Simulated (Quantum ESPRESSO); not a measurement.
# 1T-SnS2, layer by layer, part 6 of 7

Wanted: polarisability and band edges of 1T-SnS2, layer by layer.

Quantum ESPRESSO 7.5; plane-wave DFT, PBE, GBRV ultrasoft pseudopotentials.

So far. Step 8 (Band structure, 1 layer: no field): Along this path the valence top lies between Γ and M and the conduction bottom at M. Step 10 (Relaxing cell and ions, 2 layers):  The last row is no step: it is a fresh SCF in the final cell with a new plane-wave basis, +22 meV from the row before, a sign that the cell is biased by the basis (Pulay stress).

## (11) Self-consistent run, 2 layers: no field

Level of this step: plane-wave DFT, PBE, GBRV ultrasoft pseudopotentials (Quantum ESPRESSO 7.5).

Contents of n2.f0.in:

```
&control
  prefix = 'n2.f0'
  outdir = './out'
  pseudo_dir = './pseudo'
  calculation = 'scf'
  tprnfor = .true.
  tefield = .true.
  dipfield = .true.
/
&system
  ibrav = 0
  nat = 6
  ntyp = 2
  ecutwfc = 40
  ecutrho = 200
  occupations = 'smearing'
  smearing = 'fd'
  degauss = 0.004
  edir = 3
  emaxpos = 0.97
  eopreg = 0.04
  eamp = 0.0
  nbnd = 30
/
&electrons
  conv_thr = 1e-09
  mixing_beta = 0.4
  electron_maxstep = 120
  mixing_mode = 'plain'
/
ATOMIC_SPECIES
  S   32.0600  s_pbe_v1.4.uspp.F.UPF
  Sn  118.7100  sn_pbe_v1.4.uspp.F.UPF
CELL_PARAMETERS angstrom
  3.64801437900000 0.00000000000000 0.00000000000000
  -1.82400718900000 3.15927312500000 0.00000000000000
  0.00000000000000 0.00000000000000 23.93033368500000
ATOMIC_POSITIONS crystal
  S   0.666666666700 0.333333333300 0.314877673900
  Sn  0.000000000000 0.000000000000 0.377108841200
  S   0.333333333300 0.666666666700 0.439269992700
  S   0.666666666700 0.333333333300 0.560730007300
  Sn  0.000000000000 0.000000000000 0.622891158800
  S   0.333333333300 0.666666666700 0.685122326100
K_POINTS automatic
  12 12 1 0 0 0
```

Command:

```sh
> OMP_NUM_THREADS=1 mpirun -n 4 pw.x -nk 4 -in n2.f0.in > n2.f0.out
```

The program printed:

```text
[banner, memory and clock lines left out]
Program PWSCF v.7.5 starts
[...]
number of electrons       =        52.00
     number of Kohn-Sham states=           30
     kinetic-energy cutoff     =      40.0000  Ry
     charge density cutoff     =     200.0000  Ry
[...]
number of k points=    74  Fermi-Dirac smearing, width (Ry)=  0.0040
[...]
Dense  grid:    88847 G-vectors     FFT dimensions: (  32,  32, 216)
[...]
negative rho (up, down):  1.900E-04 0.000E+00
[...]
Starting wfcs are   34 randomized atomic wfcs
[...]
negative rho (up, down):  1.614E-06 0.000E+00
[...]
estimated scf accuracy    <       1.08442033 Ry
[...]
negative rho (up, down):  2.601E-08 0.000E+00
[...]
estimated scf accuracy    <       0.15949605 Ry
[...]
negative rho (up, down):  7.186E-08 0.000E+00
[...]
estimated scf accuracy    <       0.01937161 Ry
[...]
negative rho (up, down):  7.817E-07 0.000E+00
[...]
estimated scf accuracy    <       0.01181150 Ry
[...]
negative rho (up, down):  2.433E-05 0.000E+00
[...]
estimated scf accuracy    <       0.00428759 Ry
[...]
negative rho (up, down):  3.554E-05 0.000E+00
[...]
estimated scf accuracy    <       0.00254681 Ry
[...]
negative rho (up, down):  4.244E-05 0.000E+00
[...]
estimated scf accuracy    <       0.00005329 Ry
[...]
negative rho (up, down):  4.510E-05 0.000E+00
[...]
estimated scf accuracy    <       0.00014841 Ry
[...]
negative rho (up, down):  4.696E-05 0.000E+00
[...]
estimated scf accuracy    <       0.00007536 Ry
[...]
negative rho (up, down):  4.785E-05 0.000E+00
[...]
estimated scf accuracy    <       0.00000340 Ry
[...]
negative rho (up, down):  4.848E-05 0.000E+00
[...]
estimated scf accuracy    <       0.00000092 Ry
[...]
negative rho (up, down):  4.887E-05 0.000E+00
[...]
estimated scf accuracy    <       0.00000007 Ry
[...]
negative rho (up, down):  4.909E-05 0.000E+00
[...]
estimated scf accuracy    <          4.8E-09 Ry
[...]
negative rho (up, down):  4.920E-05 0.000E+00
[...]
Total length         43.4129 bohr
[...]
estimated scf accuracy    <          1.2E-09 Ry
[...]
negative rho (up, down):  4.938E-05 0.000E+00
[...]
Computed dipole along edir(3) :
        Dipole                0.0000 Ry au,          0.0000 Debye
        Dipole field          0.0000 Ry au,
        Potential amp.       -0.0000 Ry
        Total length         43.4129 bohr
[...]
the Fermi energy is     0.5535 ev
!    total energy              =    -415.02958566 Ry
     estimated scf accuracy    <          4.0E-11 Ry
     smearing contrib. (-TS)   =      -0.00000002 Ry
     internal energy E=F+TS    =    -415.02958565 Ry
[...]
one-electron contribution =   -2012.79730552 Ry
     hartree contribution      =    1023.85803872 Ry
     xc contribution           =    -119.94447264 Ry
     ewald contribution        =     693.85415380 Ry
     electric field correction =       0.00000000 Ry
     convergence has been achieved in  15 iterations
     negative rho (up, down):  4.938E-05 0.000E+00
[...]
Total force =     0.005797     Total SCF correction =     0.000016
[...]
```

The job ended after 2.2 min (4 MPI ranks of Arm Neoverse V2, shared host; peak memory 0.73 GiB; 8.8 min of CPU time).

This step gave:

```
free energy                          : -5646.7652 eV
Fermi energy                         : 0.5535 eV
dipole along the normal              : 0 e·Å
valence top, on the run's zero       : -0.2338 eV
conduction bottom, on the run's zero : 1.256 eV
gap by band count                    : 1.490 eV
```

## (12) Electrostatic potential, 2 layers

Contents of n2.f0.pot.in:

```
&inputpp
  prefix = 'n2.f0'
  outdir = './out'
  filplot = 'n2.f0.pot.dat'
  plot_num = 11
/
```

Command:

```sh
> OMP_NUM_THREADS=1 mpirun -n 4 pp.x -in n2.f0.pot.in > n2.f0.pot.out
```

Elapsed: 0.96 s, on 4 MPI ranks; peak memory 0.11 GiB.

This step gave:

```
slope of the potential above                                          : 3.42e-5 eV/Å
upper vacuum line continued to the top atoms, over the valence top    : 6.699 eV
slope of the potential below                                          : -2.31e-5 eV/Å
lower vacuum line continued to the bottom atoms, over the valence top : 6.699 eV
vacuum level at the upper face over the valence top of the mesh       : 6.699 eV
vacuum level at the lower face over the valence top of the mesh       : 6.699 eV
```

## (13) Self-consistent run, 2 layers: field 0.1 V/Å

n2.f1.in, as its differences from the input of step 11:

```diff
@@ -1,3 +1,3 @@
 &control
-  prefix = 'n2.f0'
+  prefix = 'n2.f1'
   outdir = './out'
@@ -21,3 +21,3 @@
   eopreg = 0.04
-  eamp = 0.0
+  eamp = 0.00194469
   nbnd = 30
@@ -29,2 +29,3 @@
   mixing_mode = 'plain'
+  startingpot = 'file'
 /
```

Command:

```sh
> cp -r out/n2.f0.save out/n2.f1.save
> OMP_NUM_THREADS=1 mpirun -n 4 pw.x -nk 4 -in n2.f1.in > n2.f1.out
```

The program printed:

```text
[banner, memory and clock lines left out]
Program PWSCF v.7.5 starts
[...]
number of electrons       =        52.00
     number of Kohn-Sham states=           30
     kinetic-energy cutoff     =      40.0000  Ry
     charge density cutoff     =     200.0000  Ry
[...]
number of k points=    74  Fermi-Dirac smearing, width (Ry)=  0.0040
[...]
Dense  grid:    88847 G-vectors     FFT dimensions: (  32,  32, 216)
[...]
The initial density is read from file :
[...]
negative rho (up, down):  4.938E-05 0.000E+00
[...]
Starting wfcs are   34 randomized atomic wfcs
[...]
negative rho (up, down):  4.927E-05 0.000E+00
[...]
estimated scf accuracy    <       0.01535958 Ry
[...]
negative rho (up, down):  4.921E-05 0.000E+00
[...]
estimated scf accuracy    <       0.11422244 Ry
[...]
negative rho (up, down):  4.911E-05 0.000E+00
[...]
estimated scf accuracy    <       0.00011902 Ry
[...]
negative rho (up, down):  4.919E-05 0.000E+00
[...]
estimated scf accuracy    <       0.00003547 Ry
[...]
negative rho (up, down):  4.922E-05 0.000E+00
[...]
estimated scf accuracy    <       0.00000417 Ry
[...]
negative rho (up, down):  4.927E-05 0.000E+00
[...]
estimated scf accuracy    <       0.00000054 Ry
[...]
negative rho (up, down):  4.931E-05 0.000E+00
[...]
estimated scf accuracy    <       0.00000005 Ry
[...]
negative rho (up, down):  4.934E-05 0.000E+00
[...]
estimated scf accuracy    <       0.00000002 Ry
[...]
negative rho (up, down):  4.934E-05 0.000E+00
[...]
estimated scf accuracy    <       0.00000001 Ry
[...]
negative rho (up, down):  4.934E-05 0.000E+00
[...]
estimated scf accuracy    <          1.2E-09 Ry
[...]
negative rho (up, down):  4.934E-05 0.000E+00
[...]
Computed dipole along edir(3) :
        Dipole                0.1175 Ry au,          0.2987 Debye
        Dipole field          0.0008 Ry au,
        E field amplitude [Ha a.u.]:  1.9447E-03
        Potential amp.        0.1000 Ry
        Total length         43.4129 bohr
[...]
the Fermi energy is     0.5683 ev
!    total energy              =    -415.02981423 Ry
     estimated scf accuracy    <          3.5E-11 Ry
     smearing contrib. (-TS)   =      -0.00000002 Ry
     internal energy E=F+TS    =    -415.02981421 Ry
[...]
one-electron contribution =   -2012.79617296 Ry
     hartree contribution      =    1023.85699723 Ry
     xc contribution           =    -119.94442848 Ry
     ewald contribution        =     693.85415380 Ry
     electric field correction =      -0.00036379 Ry
     convergence has been achieved in  11 iterations
     negative rho (up, down):  4.934E-05 0.000E+00
[...]
Total force =     0.006208     Total SCF correction =     0.000028
[...]
```

The job ended after 2 min (4 MPI ranks; peak memory 0.91 GiB).

Read from the output:

* free energy: -5646.7683 eV
* Fermi energy: 0.5683 eV
* dipole along the normal: 0.06219 e·Å
* valence top, on the run's zero: -0.2028 eV
* conduction bottom, on the run's zero: 1.258 eV
* gap by band count: 1.461 eV

## (14) Potential by pp.x, 2 layers

Contents of n2.f1.pot.in:

```
&inputpp
  prefix = 'n2.f1'
  outdir = './out'
  filplot = 'n2.f1.pot.dat'
  plot_num = 11
/
```

Command:

```sh
> OMP_NUM_THREADS=1 mpirun -n 4 pp.x -in n2.f1.pot.in > n2.f1.pot.out
```

It took 0.96 s on 4 MPI ranks; peak memory 0.11 GiB.

Numbers from this step:

| Property | Result |
| --- | --- |
| slope of the potential above | 0.1000 eV/Å |
| upper vacuum line continued to the top atoms, over the valence top | 6.638 eV |
| slope of the potential below | 0.09997 eV/Å |
| lower vacuum line continued to the bottom atoms, over the valence top | 6.728 eV |

The slope in the vacuum is 0.100 eV/Å for an applied 0.10 V/Å, as it should be.

(Part 6 of 7 ends here.)

[Logs are printed without paths, hosts, clocks, repeated set-up lines and the standing remarks that a program may print on its own settings, such as how far it seeks lower states.]

[Hosts, paths, dates, database ids (printed as entryN), source tags and the programs' standing remarks are cut or masked in the printed files.]

[Maps of the electrostatic potential energy from the unnamed code leave out the sawtooth potential of an applied field or a dipole correction, so their vacuum need not be flat; planar profiles and work functions include it.]
